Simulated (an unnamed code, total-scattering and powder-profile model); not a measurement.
# Local structure from G(r)

The sample is crystalline Sc3TiB. G(r) = 4πr[ρ(r) − ρ₀] is calculated in real space: each pair gives a Gaussian of variance (Ui + Uj)(1 − δ₂/r² + Qbroad²r²) and weight bi bj/⟨b⟩², damped by exp(−(Qdamp r)²/2) and cut at Qmax. Settings: X-ray weights (bi = Z), Uiso Ti 0.0049, Sc 0.0044, B 0.0068 Å², Qmax 18 Å⁻¹, Qdamp 0.02 Å⁻¹, Qbroad 0.01 Å⁻¹, δ₂ 0 Å², r up to 12.0 Å.

r (Å), G (Å⁻²) and a bar:
```
     0.90      -0.74 #######
     1.10      -0.36 ########
     1.20      -0.65 #######
     1.40      -0.76 #######
     1.50      -0.58 #######
     1.70      -1.27 #######
     1.80      -0.70 #######
     2.00      -1.68 ######
     2.20      -0.39 ########
     2.30      -0.70 #######
     2.50      -0.46 ########
     2.60      -1.60 ######
     2.80      -1.22 #######
     3.00      -2.84 ####
     3.10      -0.41 ########
     3.30      13.19 #########################
     3.40       9.24 ####################
     3.60      -2.77 #####
     3.70      -2.45 #####
     3.90      -1.98 ######
     4.10      -1.57 ######
     4.20      -1.66 ######
     4.40      -3.14 ####
     4.50      -1.25 #######
     4.70       2.24 ###########
     4.80       0.36 #########
     5.00      -3.22 ####
     5.20      -0.71 #######
     5.30      -0.95 #######
     5.50      -2.55 #####
     5.60       5.01 ###############
     5.80      11.87 ########################
     6.00      -4.36 ##
     6.10      -4.19 ###
     6.30      -4.03 ###
     6.40      -4.24 ###
     6.60       4.31 ##############
     6.70       1.80 ###########
     6.90      -2.66 #####
     7.10      -3.48 ####
     7.20      -2.17 #####
     7.40       9.05 ####################
     7.50       5.09 ###############
     7.70      -3.85 ###
     7.90      -3.10 ####
     8.00      -2.06 #####
     8.20      -1.65 ######
     8.30      -2.81 #####
     8.50      -4.25 ###
     8.60       2.82 ############
     8.80      16.75 ##############################
     9.00      -5.14 #
     9.10      -6.27 
     9.30      -3.59 ###
     9.40      -3.69 ###
     9.60      -3.65 ###
     9.70      -3.78 ###
     9.90       8.90 ####################
    10.10      -0.60 #######
    10.20      -5.30 #
    10.40       2.02 ###########
    10.50       3.46 #############
    10.70      -4.06 ###
    10.90       1.17 ##########
    11.00       2.65 ############
    11.20      -5.76 #
    11.30      -5.09 ##
    11.50       2.77 ############
    11.60      -2.05 ######
    11.80       4.21 ##############
```

Q: Which pairs make the first peaks, at what distances and how many?

| maximum (Å) | G (Å⁻²) | heaviest pairs near it |
| --- | --- | --- |
| 2.22 | -0.4 | Sc–B 2.342 Å, 2 per Sc on average |
| 3.31 | 13.2 | Ti–Sc 3.313 Å, 12 per Ti on average; Sc–Sc 3.313 Å, 8 per Sc on average |
| 4.13 | -1.5 | Ti–B 4.057 Å, 8 per Ti on average |

Weights bi bj/⟨b⟩² an atom pair: Ti–Ti 1.49, Ti–Sc 1.43, Ti–B 0.34, Sc–Sc 1.36, Sc–B 0.32, B–B 0.08.

Some elements scatter nearly alike (Ti and Sc), so their split among the neighbours comes from the model, not from G(r).

Below the shortest distance G follows −4πρ₀r with ρ₀ = 0.0486 Å⁻³, a slope of -0.611 Å⁻³. The cut at Qmax adds ripples of period 2π/Qmax = 0.35 Å.

The structure:

Space group Pm-3m (no. 221), a = 4.6847 Å.

```
site  atom    x    y    z
  1a    Ti    0    0    0
  3c    Sc  1/2  1/2    0
  1b     B  1/2  1/2  1/2
```

The structure is made up (other elements in a known structure type) and was relaxed with DFT (PBE) in that symmetry; it need not be stable.

Run time: 6.1 s on 4 threads of Arm Neoverse V2, shared host (unnamed code, cell relaxation, PBE, Sc3TiB, 5 atoms, k-mesh 6×6×6, cutoff 420 eV).

[Logs are printed without paths, hosts, clocks, repeated set-up lines and the standing remarks that a program may print on its own settings, such as how far it seeks lower states.]

[A formula made up here can match a known compound.]
